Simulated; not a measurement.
**A single-molecule junction: (CH2)4 chain with direct metal-carbon ends, between Au (111) faces with adatoms**

Where do the molecule's levels lie against the Fermi level, and what passes?

Calculated with an electronic-structure code; DFT PBE, plane waves, PAW; relaxation of a junction, electrodes held but for their tips, in the first sound run; inputs show where later runs differ.

**1. Set-up**

The cell holds 86 atoms: 74 Au, 4 C and 8 H. Cell: a = 8.825 Å, b = 8.825 Å, c = 28.549 Å, α = 90.0°, β = 90.0°, γ = 60.0°. Electrodes: Au (111) 3x3 face with an adatom; the apex atoms were set 7.269 Å apart; the free molecule is CCCC. Regions: lower lead, 37 atoms (37 Au); bridge, 12 atoms (4 C and 8 H); upper lead, 37 atoms (37 Au). The structure is stacked along c, and the current runs across the ab planes.

**2. Relaxing the junction**

The bridge and the electrodes' tips relax, while 72 atoms stay at the lead's spacing, so that the ends still repeat as a lead.

The input, input.yaml:

```yaml
crystal:
  lattice:
    - [8.8246926292, 0.0, 0.0]
    - [4.4123463146, 7.6424079975, 0.0]
    - [0.0, 0.0, 28.5485868349]
  atoms:
    - { symbol: Au, position: [0.722222222, 0.722222222, 0.0] }
    - { symbol: Au, position: [0.722222222, 0.055555556, 0.0] }
    - { symbol: Au, position: [0.722222222, 0.388888889, 0.0] }
    - { symbol: Au, position: [0.055555556, 0.722222222, 0.0] }
    - { symbol: Au, position: [0.055555556, 0.055555556, 0.0] }
    - { symbol: Au, position: [0.055555556, 0.388888889, 0.0] }
    - { symbol: Au, position: [0.388888889, 0.722222222, 0.0] }
    - { symbol: Au, position: [0.388888889, 0.055555556, 0.0] }
    - { symbol: Au, position: [0.388888889, 0.388888889, 0.0] }
    - { symbol: Au, position: [0.833333333, 0.833333333, 0.084129457] }
    - { symbol: Au, position: [0.833333333, 0.166666667, 0.084129457] }
    - { symbol: Au, position: [0.833333333, 0.5, 0.084129457] }
    - { symbol: Au, position: [0.166666667, 0.833333333, 0.084129457] }
    - { symbol: Au, position: [0.166666667, 0.166666667, 0.084129457] }
    - { symbol: Au, position: [0.166666667, 0.5, 0.084129457] }
    - { symbol: Au, position: [0.5, 0.833333333, 0.084129457] }
    - { symbol: Au, position: [0.5, 0.166666667, 0.084129457] }
    - { symbol: Au, position: [0.5, 0.5, 0.084129457] }
    - { symbol: Au, position: [0.944444444, 0.944444444, 0.168258915] }
    - { symbol: Au, position: [0.944444444, 0.277777778, 0.168258915] }
    - { symbol: Au, position: [0.944444444, 0.611111111, 0.168258915] }
    - { symbol: Au, position: [0.277777778, 0.944444444, 0.168258915] }
    - { symbol: Au, position: [0.277777778, 0.277777778, 0.168258915] }
    - { symbol: Au, position: [0.277777778, 0.611111111, 0.168258915] }
    - { symbol: Au, position: [0.611111111, 0.944444444, 0.168258915] }
    - { symbol: Au, position: [0.611111111, 0.277777778, 0.168258915] }
    - { symbol: Au, position: [0.611111111, 0.611111111, 0.168258915] }
    - { symbol: Au, position: [0.055555556, 0.055555556, 0.252388372] }
    - { symbol: Au, position: [0.055555556, 0.388888889, 0.252388372] }
    - { symbol: Au, position: [0.055555556, 0.722222222, 0.252388372] }
    - { symbol: Au, position: [0.388888889, 0.055555556, 0.252388372] }
    - { symbol: Au, position: [0.388888889, 0.388888889, 0.252388372] }
    - { symbol: Au, position: [0.388888889, 0.722222222, 0.252388372] }
    - { symbol: Au, position: [0.722222222, 0.055555556, 0.252388372] }
    - { symbol: Au, position: [0.722222222, 0.388888889, 0.252388372] }
    - { symbol: Au, position: [0.722222222, 0.722222222, 0.252388372] }
    - { symbol: Au, position: [0.5, 0.5, 0.330628768] }
    - { symbol: C, position: [0.40797694, 0.49999997, 0.39640154] }
    - { symbol: C, position: [0.532636239, 0.499999839, 0.433160426] }
    - { symbol: C, position: [0.467363687, 0.499999781, 0.482710107] }
    - { symbol: C, position: [0.592022931, 0.499999906, 0.519468977] }
    - { symbol: H, position: [0.394210184, 0.383889426, 0.399765113] }
    - { symbol: H, position: [0.278099554, 0.616110381, 0.399765191] }
    - { symbol: H, position: [0.662255912, 0.384543266, 0.42811812] }
    - { symbol: H, position: [0.546799572, 0.615456289, 0.428118137] }
    - { symbol: H, position: [0.453200577, 0.384543188, 0.4877524] }
    - { symbol: H, position: [0.337743923, 0.615456241, 0.487752407] }
    - { symbol: H, position: [0.721900332, 0.383889564, 0.51610535] }
    - { symbol: H, position: [0.60578979, 0.616110364, 0.516105319] }
    - { symbol: Au, position: [0.5, 0.5, 0.585241775] }
    - { symbol: Au, position: [0.277777778, 0.277777778, 0.66348217] }
    - { symbol: Au, position: [0.277777778, 0.611111111, 0.66348217] }
    - { symbol: Au, position: [0.277777778, 0.944444444, 0.66348217] }
    - { symbol: Au, position: [0.611111111, 0.277777778, 0.66348217] }
    - { symbol: Au, position: [0.611111111, 0.611111111, 0.66348217] }
    - { symbol: Au, position: [0.611111111, 0.944444444, 0.66348217] }
    - { symbol: Au, position: [0.944444444, 0.277777778, 0.66348217] }
    - { symbol: Au, position: [0.944444444, 0.611111111, 0.66348217] }
    - { symbol: Au, position: [0.944444444, 0.944444444, 0.66348217] }
    - { symbol: Au, position: [0.388888889, 0.388888889, 0.747611628] }
    - { symbol: Au, position: [0.388888889, 0.722222222, 0.747611628] }
    - { symbol: Au, position: [0.388888889, 0.055555556, 0.747611628] }
    - { symbol: Au, position: [0.722222222, 0.388888889, 0.747611628] }
    - { symbol: Au, position: [0.722222222, 0.722222222, 0.747611628] }
    - { symbol: Au, position: [0.722222222, 0.055555556, 0.747611628] }
    - { symbol: Au, position: [0.055555556, 0.388888889, 0.747611628] }
    - { symbol: Au, position: [0.055555556, 0.722222222, 0.747611628] }
    - { symbol: Au, position: [0.055555556, 0.055555556, 0.747611628] }
    - { symbol: Au, position: [0.5, 0.5, 0.831741085] }
    - { symbol: Au, position: [0.5, 0.833333333, 0.831741085] }
    - { symbol: Au, position: [0.5, 0.166666667, 0.831741085] }
    - { symbol: Au, position: [0.833333333, 0.5, 0.831741085] }
    - { symbol: Au, position: [0.833333333, 0.833333333, 0.831741085] }
    - { symbol: Au, position: [0.833333333, 0.166666667, 0.831741085] }
    - { symbol: Au, position: [0.166666667, 0.5, 0.831741085] }
    - { symbol: Au, position: [0.166666667, 0.833333333, 0.831741085] }
    - { symbol: Au, position: [0.166666667, 0.166666667, 0.831741085] }
    - { symbol: Au, position: [0.611111111, 0.611111111, 0.915870543] }
    - { symbol: Au, position: [0.611111111, 0.944444444, 0.915870543] }
    - { symbol: Au, position: [0.611111111, 0.277777778, 0.915870543] }
    - { symbol: Au, position: [0.944444444, 0.611111111, 0.915870543] }
    - { symbol: Au, position: [0.944444444, 0.944444444, 0.915870543] }
    - { symbol: Au, position: [0.944444444, 0.277777778, 0.915870543] }
    - { symbol: Au, position: [0.277777778, 0.611111111, 0.915870543] }
    - { symbol: Au, position: [0.277777778, 0.944444444, 0.915870543] }
    - { symbol: Au, position: [0.277777778, 0.277777778, 0.915870543] }
kpoints:
  mp_grid: { grid: [2, 2, 1] }
scf:
  occupations: { method: fermi_dirac, width: 0.1 }
hamiltonian:
  xc: pbe
relax:
  constraints:
    - { sites: [0, 1, 2, 3, 4, 5, 6, 7, 8, 9, 10, 11, 12, 13, 14, 15, 16, 17, 18, 19, 20, 21, 22, 23, 24, 25, 26, 27, 28, 29, 30, 31, 32, 33, 34, 35, 50, 51, 52, 53, 54, 55, 56, 57, 58, 59, 60, 61, 62, 63, 64, 65, 66, 67, 68, 69, 70, 71, 72, 73, 74, 75, 76, 77, 78, 79, 80, 81, 82, 83, 84, 85] }
  f_tol: 0.05
  max_steps: 35
```

On the command line:

```bash
$ dft run input.yaml --threads 16 --pin off --max-ram 61440MiB --backend cuda --events-out ev --progress --plain --runs-dir out
```

Numbers of over 12 decimals in the logs are rounded to 6 here.

What it wrote:

```text
Warning: the atoms were moved onto the symmetric positions of the space group found under crystal.symmetry.tolerance 1.0e-5 (fractional; no operation is sought that the atoms, as they stand in a round, miss by more than twice it, and no atom is moved by as much as it), and the run uses the moved positions. Before a round's move an operation carried an atom to 4.84e-6 Å from where it should land, the largest such dist [...]
[...]
SCF 1 converged in 7 iterations: F = -974173.069219 eV  dr2 = 4.66e-6
[...]
relax step   1: F+E_penalty+E_count = -974173.06921910 eV  Δ(F+E_penalty+E_count) = +0.000e0 eV  max|allowed force component| = 6.760e-1 eV/Å  Δτ_max = 0.0000 Å  (7 SCF iters, dr2 threshold 6.25e-5 eV, accepted)
[...]
SCF 2 converged in 6 iterations: F = -974173.120794 eV  dr2 = 1.97e-6
relax step   2: F+E_penalty+E_count = -974173.12079395 eV  Δ(F+E_penalty+E_count) = -5.157e-2 eV  max|allowed force component| = 4.919e-1 eV/Å  Δτ_max = 0.0695 Å  (6 SCF iters, dr2 threshold 2.86e-5 eV, accepted)
[...]
SCF 3 converged in 5 iterations: F = -974173.129255 eV  dr2 = 2.28e-6
relax step   3: F+E_penalty+E_count = -974173.12925456 eV  Δ(F+E_penalty+E_count) = -8.461e-3 eV  max|allowed force component| = 3.079e-1 eV/Å  Δτ_max = 0.0192 Å  (5 SCF iters, dr2 threshold 1.51e-5 eV, accepted)
[...]
relax step   4: F+E_penalty+E_count = -974173.13085221 eV  Δ(F+E_penalty+E_count) = -1.598e-3 eV  max|allowed force component| = 9.298e-2 eV/Å  Δτ_max = 0.0109 Å  (4 SCF iters, dr2 threshold 3.72e-5 eV, accepted)
[...]
SCF 5 converged in 5 iterations: F = -974173.131885 eV  dr2 = 3.48e-8
relax step   5: F+E_penalty+E_count = -974173.13188510 eV  Δ(F+E_penalty+E_count) = -1.033e-3 eV  max|allowed force component| = 6.254e-3 eV/Å  Δτ_max = 0.0057 Å  (5 SCF iters, accepted)
SCF converged after 5 iterations
[...]
- { symbol: Au, position: [0.055556, 0.055556, 0.252388] }
    - { symbol: Au, position: [0.055556, 0.388888889, 0.252388] }
    - { symbol: Au, position: [0.055556, 0.722222, 0.252388] }
    - { symbol: Au, position: [0.388889, 0.055556, 0.252388] }
    - { symbol: Au, position: [0.388889, 0.388888889, 0.252388] }
    - { symbol: Au, position: [0.388889, 0.722222, 0.252388] }
    - { symbol: Au, position: [0.722222222, 0.055556, 0.252388] }
    - { symbol: Au, position: [0.722222, 0.388888889, 0.252388] }
    - { symbol: Au, position: [0.722222, 0.722222, 0.252388] }
    - { symbol: Au, position: [0.497042, 0.498119, 0.329083] }
    - { symbol: C, position: [0.409804, 0.498472, 0.396603] }
    - { symbol: C, position: [0.534265, 0.500024, 0.432742] }
    - { symbol: C, position: [0.465735, 0.499976, 0.483128] }
    - { symbol: C, position: [0.590196, 0.501528, 0.519268] }
    - { symbol: H, position: [0.397372, 0.380800, 0.398844] }
    - { symbol: H, position: [0.278832, 0.615057, 0.398553] }
    - { symbol: H, position: [0.665606, 0.384814, 0.429185] }
    - { symbol: H, position: [0.548273, 0.616435, 0.428996] }
    - { symbol: H, position: [0.451727, 0.383565, 0.486875] }
    - { symbol: H, position: [0.334394, 0.615186, 0.486685] }
    - { symbol: H, position: [0.721168, 0.384943, 0.517317] }
    - { symbol: H, position: [0.602628, 0.619200, 0.517027] }
    - { symbol: Au, position: [0.502958, 0.501881, 0.586788] }
    - { symbol: Au, position: [0.277777778, 0.277778, 0.663482] }
    - { symbol: Au, position: [0.277777778, 0.611111, 0.663482] }
    - { symbol: Au, position: [0.277778, 0.944444, 0.663482] }
    - { symbol: Au, position: [0.611111111, 0.277778, 0.663482] }
    - { symbol: Au, position: [0.611111111, 0.611111, 0.663482] }
    - { symbol: Au, position: [0.611111111, 0.944444, 0.663482] }
    - { symbol: Au, position: [0.944444, 0.277778, 0.663482] }
    - { symbol: Au, position: [0.944444, 0.611111, 0.663482] }
    - { symbol: Au, position: [0.944444, 0.944444, 0.663482] }
    - { symbol: Au, position: [0.388889, 0.388888889, 0.747612] }
    - { symbol: Au, position: [0.388889, 0.722222, 0.747612] }
    - { symbol: Au, position: [0.388889, 0.055556, 0.747612] }
    - { symbol: Au, position: [0.722222, 0.388888889, 0.747612] }
    - { symbol: Au, position: [0.722222, 0.722222, 0.747612] }
    - { symbol: Au, position: [0.722222222, 0.055556, 0.747612] }
    - { symbol: Au, position: [0.055556, 0.388888889, 0.747612] }
    - { symbol: Au, position: [0.055556, 0.722222, 0.747612] }
    - { symbol: Au, position: [0.055556, 0.055556, 0.747612] }
    - { symbol: Au, position: [0.5, 0.5, 0.831741] }
    - { symbol: Au, position: [0.500000, 0.833333, 0.831741] }
    - { symbol: Au, position: [0.5, 0.166667, 0.831741] }
    - { symbol: Au, position: [0.833333, 0.5, 0.831741] }
    - { symbol: Au, position: [0.833333, 0.833333, 0.831741] }
    - { symbol: Au, position: [0.833333, 0.166667, 0.831741] }
    - { symbol: Au, position: [0.166667, 0.5, 0.831741] }
    - { symbol: Au, position: [0.166667, 0.833333, 0.831741] }
    - { symbol: Au, position: [0.166667, 0.166667, 0.831741] }
    - { symbol: Au, position: [0.611111111, 0.611111, 0.915871] }
    - { symbol: Au, position: [0.611111111, 0.944444, 0.915871] }
    - { symbol: Au, position: [0.611111111, 0.277778, 0.915871] }
    - { symbol: Au, position: [0.944444, 0.611111, 0.915871] }
    - { symbol: Au, position: [0.944444, 0.944444, 0.915871] }
    - { symbol: Au, position: [0.944444, 0.277778, 0.915871] }
    - { symbol: Au, position: [0.277777778, 0.611111, 0.915871] }
    - { symbol: Au, position: [0.277778, 0.944444, 0.915871] }
    - { symbol: Au, position: [0.277777778, 0.277778, 0.915871] }
```

Elapsed: 7.9 s, on 1 × NVIDIA GB200 with 16 threads of Arm Neoverse V2, shared host; peak memory 1.8 GiB.

Relaxation path:

```
step  energy less that of the first step (eV)  largest force component (eV/Å)
   1                                   0.0000                          0.6760
   2                                  -0.0516                          0.4919
   3                                  -0.0600                          0.3079
   4                                  -0.0616                          0.0930
   5                                  -0.0627                          0.0063
```

The atoms that moved most (Å):

```
atom      dx      dy      dz  length
Au37  -0.034  -0.014  -0.044   0.058
Au50   0.034   0.014   0.044   0.058
 H44   0.031   0.002   0.030   0.043
 H47  -0.031  -0.002  -0.030   0.043
 H49  -0.014   0.024   0.026   0.038
 H42   0.014  -0.024  -0.026   0.038
 H43   0.002  -0.008  -0.035   0.036
 H48  -0.002   0.008   0.035   0.036
```

This step gave:

```
energy at zero smearing : -974172.4954 eV
```

The largest force component on a free atom ends at 0.006 eV/Å, under the limit of 0.05. The apex atoms end 7.36 Å apart, and their nearest bridge atoms lie at 2.08 Å (Au–C) and 2.08 Å (Au–C).

(Continued in part 2 of 3.)

[Logs are printed without paths, hosts, clocks, repeated set-up lines and the standing remarks that a program may print on its own settings, such as how far it seeks lower states.]

[Hosts, paths, dates, database ids (printed as entryN), source tags and the programs' standing remarks are cut or masked in the printed files.]
